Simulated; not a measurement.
# Simulated STM of Ta(100)-p(2x2)-F, top site, part 3 of 3

Aim: Tersoff-Hamann images and vacuum spectra of Ta(100)-p(2x2)-F, top site.

Plane-wave DFT, PBE, built-in PAW (the session's first sound run).

So far, work function, upper face (eV): step 2 (relaxing the slab) 4.34; step 3 (images and spectra) 4.36.

## (4) The same run with other settings

Level of this step: plane-wave DFT, PBE, built-in PAW; Tersoff-Hamann images.

A run with a changed input: it repeats the earlier run that gave the images with kpoints.mp_grid.grid from [10, 10, 1] to [3, 3, 1]; its output block differs too.

input.yaml

```yaml
crystal:
  lattice:
    - [6.62, 0.0, 0.0]
    - [0.0, 6.62, 0.0]
    - [0.0, 0.0, 25.9349548592]
  atoms:
    - { symbol: Ta, position: [0.0, 0.0, 0.3277430035] }
    - { symbol: Ta, position: [0.0, 0.5, 0.3277430035] }
    - { symbol: Ta, position: [0.5, 0.0, 0.3277430035] }
    - { symbol: Ta, position: [0.5, 0.5, 0.3277430035] }
    - { symbol: Ta, position: [0.25, 0.25, 0.3915564941] }
    - { symbol: Ta, position: [0.25, 0.75, 0.3915564941] }
    - { symbol: Ta, position: [0.75, 0.25, 0.3915564941] }
    - { symbol: Ta, position: [0.75, 0.75, 0.3915564941] }
    - { symbol: Ta, position: [0.0, 0.0, 0.4554989284] }
    - { symbol: Ta, position: [0.0, 0.5, 0.4560992738] }
    - { symbol: Ta, position: [0.5, 0.0, 0.4560992738] }
    - { symbol: Ta, position: [0.5, 0.5, 0.455597474] }
    - { symbol: Ta, position: [0.2479681534, 0.2479681534, 0.5213234563] }
    - { symbol: Ta, position: [0.2479681534, 0.7520318466, 0.5213234563] }
    - { symbol: Ta, position: [0.7520318466, 0.2479681534, 0.5213234563] }
    - { symbol: Ta, position: [0.7520318466, 0.7520318466, 0.5213234563] }
    - { symbol: Ta, position: [0.0, 0.0, 0.5862891472] }
    - { symbol: Ta, position: [0.0, 0.5, 0.5758805558] }
    - { symbol: Ta, position: [0.5, 0.0, 0.5758805558] }
    - { symbol: Ta, position: [0.5, 0.5, 0.5742986753] }
    - { symbol: F, position: [0.0, 0.0, 0.659984031] }
kpoints:
  mp_grid: { grid: [3, 3, 1] }
hamiltonian:
  xc: pbe
scf:
  occupations: { method: fermi_dirac, width: 0.05 }
  convergence: { dr2_threshold: 1.0e-09 }
  n_extra_bands: 39
efield:
  axis: 3
  dipole_correction: true
  ramp_position: 0.97
  ramp_width: 0.06
output:
  band_densities: [{ e_range: [-0.5, 0] }, { e_range: [0, 0.5] }]
  write_potential: true
  write_density: true
  volumetric_format: npy
basis:
  ecutwfc: "600 eV"
```

On the command line:

```console
> dft run input.yaml --threads 4 --pin off --max-ram 6144MiB --backend cpu --events-out ev --progress --plain --runs-dir out
```

Numbers of over 12 decimals in the logs are rounded to 6 here.

Log:

```text
[...]
Crystal: 21 atoms, lattice volume = 1136.584 Å³
Basis set: ecut = 600 eV, 37999 PW (Γ)
Bands: 173, of which v1, the nominal top of the filled ones, is band 134 counted from 1 (133 counted from 0)
Symmetry: 8 space group operations
[...]
k-points: 3 of 9
[...]
SCF iter   1: F=—  HF=-199441.716565 eV  |F-HF|=—  |Δ(HF+E_count)|=         —  Δρ=8.72e-3  dr2=1.23e1  ethr=1.77e-3  p=-0.206 e·Å  D=-3.29e-2 V/Å  ΔV_dip=0.85 eV  dr2_dipole=8.03e-2  V_vac-E_F(+/−)=4.97/4.12 eV  ⟨swp⟩=11.7  Hψ=2667  notcnv=0  defer=23
[...]
SCF iter  12: F=-199441.147845 eV  HF=-199441.147845 eV  |F-HF|=2.91e-11  |Δ(HF+E_count)|=   3.90e-9  Δρ=1.36e-7  dr2=5.68e-10  ethr=1.00e-12  p=-0.088 e·Å  D=-1.39e-2 V/Å  ΔV_dip=0.36 eV  dr2_dipole=3.29e-11  V_vac-E_F(+/−)=4.38/4.02 eV  ⟨swp⟩=16.7  Hψ=2524  notcnv=0
SCF 1 converged in 12 iterations: F = -199441.147845 eV  dr2 = 5.68e-10
[...]
WARN: The output density's exchange-correlation potential varies sharply where the density is thin. Do not read a vacuum level from v_tot or v_xc, or from such a field of the output density. On a cell that repeats whose density bears no net charge and no dipole along the vacuum's axis use v_es (v_loc + v_h of the components); under efield.dipole_correction with no amplitude use v_es + v_field, which holds any externa [...]
SCF converged after 12 iterations
Free energy (F): -199441.147845 eV
[...]
Internal energy: -199440.987331 eV  (E = F + TS)
E sigma→0 (E₀):  -199441.067588 eV
Entropy (-TS):   -0.160514 eV (-7.644 meV/atom)
Fermi energy:    3.354455 eV
Dipole field:    D = -0.013938 V/Å  (p = -0.087545 e·Å, saw-weighted, corrected)
Work function:   Φ+ = 4.3807 eV   Φ− = 4.0192 eV
[...]
--- Band table (eV) ---
  k-point 0: bands = [... 130 lower, 3.3936, 3.3936, 3.8287, 3.8287, 3.9184, 3.9184, 4.0052, 4.0502, ... 35 higher]
  k-point 1: bands = [... 130 lower, 3.2286, 3.3179, 3.3208, 3.4128, 3.4464, 3.4635, 3.8149, 3.8503, ... 35 higher]
  k-point 2: bands = [... 130 lower, 2.7188, 2.8370, 2.9538, 2.9886, 3.1127, 3.5257, 3.5896, 3.6696, ... 35 higher]
--- Band densities, each state counted as filled ---
  window                                       electrons  max residual (eV)  cut levels
  e_range: [-0.5, 0]                           11.111111             1.4e-6           0
  e_range: [0, 0.5]                             9.777778             1.9e-4           0
```

Elapsed: 92 s, on 4 threads of Arm Neoverse N1, shared host; peak memory 4.2 GiB.

| quantity | this run | earlier run | difference |
| --- | --- | --- | --- |
| work function, upper face (eV) | 4.381 | 4.357 | 0.024 |
| work function, lower face (eV) | 4.019 | 4.023 | -0.0040 |
| dipole along the normal (e·Å) | -0.08754 | -0.08082 | -0.0067 |
| decay constant at -0.5 V (Å⁻¹) | 1.156 | 1.167 | -0.011 |
| corrugation at -0.5 V, setpoint from 2.5 Å (Å) | 0.4067 | 0.4452 | -0.038 |
| decay constant at +0.5 V (Å⁻¹) | 1.066 | 1.066 | 1.7e-4 |
| corrugation at +0.5 V, setpoint from 2.5 Å (Å) | 0.3857 | 0.4450 | -0.059 |

What moves beyond 0.01 in its unit (for the dipole 0.5 % and 5e-5 e·Å, for corrugations under 0.1 Å a tenth of their size): dipole along the normal (-0.00673 e·Å), corrugation at +0.5 V, setpoint from 2.5 Å (-0.0593 Å), corrugation at -0.5 V, setpoint from 2.5 Å (-0.0385 Å), work function, upper face (+0.0238 eV) and decay constant at -0.5 V (-0.0111 Å⁻¹).

The change shows in the results, which are not taken further.

## (5) A changed input

Another changed input: it repeats the earlier run that gave the images with scf.mixing.algorithm to anderson, scf.mixing.beta to 0.3, scf.mixing.ndim to 2 and scf.initial_density.chi_scale to 0.1; its output block differs too.

input.yaml: that of step 4 with these lines changed.

```diff
@@ -28,3 +28,3 @@
 kpoints:
-  mp_grid: { grid: [3, 3, 1] }
+  mp_grid: { grid: [10, 10, 1] }
 hamiltonian:
@@ -35,2 +35,4 @@
   n_extra_bands: 39
+  mixing: { algorithm: anderson, beta: 0.3, ndim: 2 }
+  initial_density: { chi_scale: 0.1 }
 efield:
```

Log:

```text
[...]
Crystal: 21 atoms, lattice volume = 1136.584 Å³
Basis set: ecut = 600 eV, 37999 PW (Γ)
Bands: 173, of which v1, the nominal top of the filled ones, is band 134 counted from 1 (133 counted from 0)
Symmetry: 8 space group operations
[...]
k-points: 21 of 100
[...]
SCF iter   1: F=—  HF=-199912.713874 eV  |F-HF|=—  |Δ(HF+E_count)|=         —  Δρ=2.26e-1  dr2=1.09e4  ethr=3.10e-3  p=-6.096 e·Å  D=-9.70e-1 V/Å  ΔV_dip=25.17 eV  dr2_dipole=4.54e3  V_vac-E_F(+/−)=27.00/1.83 eV  ⟨swp⟩=14.0  Hψ=26035  notcnv=0  defer=209
[...]
SCF iter  46: F=-199441.116987 eV  HF=-199441.116987 eV  |F-HF|=3.61e-9  |Δ(HF+E_count)|=   6.84e-9  Δρ=2.71e-7  dr2=6.18e-10  ethr=1.00e-12  p=-0.081 e·Å  D=-1.29e-2 V/Å  ΔV_dip=0.33 eV  dr2_dipole=1.52e-11  V_vac-E_F(+/−)=4.36/4.02 eV  ⟨swp⟩=28.4  Hψ=27213  notcnv=0
SCF 1 converged in 46 iterations: F = -199441.116987 eV  dr2 = 6.18e-10
[...]
SCF converged after 46 iterations
Stability not checked: this state was not tested for a lower state beside it, because the mixer in use, unlike msr1, does not test its closes by its own steps (another_mixer; see scf.mixing.algorithm and scf.lower_state_search)
Free energy (F): -199441.116987 eV
[...]
Internal energy: -199440.965532 eV  (E = F + TS)
E sigma→0 (E₀):  -199441.041260 eV
Entropy (-TS):   -0.151455 eV (-7.212 meV/atom)
Fermi energy:    3.364593 eV
Dipole field:    D = -0.012864 V/Å  (p = -0.080799 e·Å, saw-weighted, corrected)
Work function:   Φ+ = 4.3569 eV   Φ− = 4.0232 eV
[...]
--- Band table (eV; the first three rows and the last of 21) ---
  k-point 0: bands = [... 130 lower, 3.3951, 3.3951, 3.8292, 3.8292, 3.9203, 3.9203, 4.0032, 4.0534, ... 35 higher]
  k-point 1: bands = [... 130 lower, 3.3427, 3.3603, 3.7106, 3.7692, 3.8831, 3.8950, 3.9610, 4.0195, ... 35 higher]
  k-point 2: bands = [... 130 lower, 3.3166, 3.4615, 3.5211, 3.5820, 3.6410, 3.7771, 3.8742, 3.9336, ... 35 higher]
  k-point 20: bands = [... 130 lower, 2.4921, 2.5296, 2.6046, 2.6155, 2.6155, 2.6711, 3.5819, 3.7866, ... 35 higher]
--- Band densities, each state counted as filled ---
  window                                       electrons  max residual (eV)  cut levels
  e_range: [-0.5, 0]                           10.720000             2.5e-6           0
  e_range: [0, 0.5]                            11.060000             1.3e-5           0
```

The job ended after 2.7 h (4 threads; peak memory 5 GiB).

This step gave:

```
dipole along the normal        : -0.08080 e·Å
step between the vacuum levels : 0.3336 eV
```

Tip height over the top atom over a1 and a2. Constant current at the density 5.255e-06 e/Å^3, sample bias -0.5 V.

Ten even steps from '0' (2.30 Å) to '9' (2.74 Å):
```
444310000112233221100001344
443210000122333322100001234
332110001223344332210001123
211100012334444443321000111
000000123345555554332100000
000001233455666655433210000
000012344566777766544321000
000123345677788777654332100
111233456778888887765433211
112234567788999988776543221
222345567889999998876554322
223345677899999999877654332
233445678899999999887654433
233445678899999999887654433
223345677899999999877654332
222345567889999998876554322
112234567788999988776543221
111233456778888887765433211
000123345677788777654332100
000012344566777766544321000
000001233455666655433210000
000000123345555554332100000
211100012334444443321000111
332110001223344332210001123
443210000122333322100001234
444310000112233221100001344
544320000112222221100002344
```
Columns: a1 from 0 to 0.963; rows upwards: a2 from 0 to 0.963.

Tip height over the top atom over a1 and a2. Constant current at the density 1.147e-05 e/Å^3, sample bias +0.5 V.

Ten even steps from '0' (2.28 Å) to '9' (2.72 Å):
```
000000012234444443221000000
000000012334444443321000000
000000122344555544322100000
000001123445555554432110000
000011234456666665443211000
000112344566677666544321100
111223445667777776654432211
222234456677888877665443222
223344566788888888766544332
333445667888999988876654433
444456677889999998877665444
444556678899999999887665544
444556778899999999887765544
444556778899999999887765544
444556678899999999887665544
444456677889999998877665444
333445667888999988876654433
223344566788888888766544332
222234456677888877665443222
111223445667777776654432211
000112344566677666544321100
000011234456666665443211000
000001123445555554432110000
000000122344555544322100000
000000012334444443321000000
000000012234444443221000000
000000012234444443221000000
```
Columns: a1 from 0 to 0.963; rows upwards: a2 from 0 to 0.963.

| quantity | this run | earlier run | difference |
| --- | --- | --- | --- |
| work function, upper face (eV) | 4.357 | 4.357 | -3.4e-5 |
| work function, lower face (eV) | 4.023 | 4.023 | 4.8e-5 |
| dipole along the normal (e·Å) | -0.08080 | -0.08082 | 2.0e-5 |
| decay constant at -0.5 V (Å⁻¹) | 1.167 | 1.167 | -5.9e-5 |
| corrugation at -0.5 V, setpoint from 2.5 Å (Å) | 0.4452 | 0.4452 | 2.4e-6 |
| decay constant at +0.5 V (Å⁻¹) | 1.066 | 1.066 | -4.7e-5 |
| corrugation at +0.5 V, setpoint from 2.5 Å (Å) | 0.4450 | 0.4450 | 2.9e-6 |

Nothing in the table moves by 0.01 in its unit (for the dipole 0.5 % and 5e-5 e·Å). The run took 46 SCF cycles against 12.

## (6) What came out

- work function: 4.36 eV
- filled states, sample bias -0.1 V, setpoint the mean density at 2.5 Å: corrugation 0.36 Å, highest over Ta
- filled states, sample bias -0.1 V, setpoint the mean density at 4 Å: corrugation 0.26 Å, highest over Ta
- filled states, sample bias -0.5 V, setpoint the mean density at 2.5 Å: corrugation 0.45 Å, highest over Ta
- filled states, sample bias -0.5 V, setpoint the mean density at 4 Å: corrugation 0.33 Å, highest over Ta
- filled states, sample bias -1 V, setpoint the mean density at 2.5 Å: corrugation 0.41 Å, highest over Ta
- filled states, sample bias -1 V, setpoint the mean density at 4 Å: corrugation 0.32 Å, highest over Ta
- empty states, sample bias +0.1 V, setpoint the mean density at 2.5 Å: corrugation 0.13 Å, highest over F
- empty states, sample bias +0.1 V, setpoint the mean density at 4 Å: corrugation 0.067 Å, highest over Ta
- empty states, sample bias +0.5 V, setpoint the mean density at 2.5 Å: corrugation 0.45 Å, highest over Ta
- empty states, sample bias +0.5 V, setpoint the mean density at 4 Å: corrugation 0.34 Å, highest over Ta
- empty states, sample bias +1 V, setpoint the mean density at 2.5 Å: corrugation 0.34 Å, highest over Ta
- empty states, sample bias +1 V, setpoint the mean density at 4 Å: corrugation 0.22 Å, highest over Ta

In words: The bright spots lie over Ta in the filled states and over F or, by bias and height, over Ta in the empty states, with corrugations from 0.067 to 0.45 Å. Between 3 and 5 Å the density falls as exp(−2κz) with κ from 1.02 to 1.20 Å⁻¹, so the current drops by a factor of 7.7 to 11 per ångström. Windows of 0.1 eV or less hold few states of the mesh, so their images are sensitive to sampling. The Tersoff-Hamann model takes an s-wave tip and leaves out forces between tip and sample. Images nearer than 3 Å are at the edge of what it can describe. The in-plane cell was held at the value typed in, not relaxed. Spin-orbit coupling is left out, which matters for the bands of elements this heavy.

[Logs are printed without paths, hosts, clocks, repeated set-up lines and the standing remarks that a program may print on its own settings, such as how far it seeks lower states.]

[Hosts, paths, dates, database ids (printed as entryN), source tags and the programs' standing remarks are cut or masked in the printed files.]
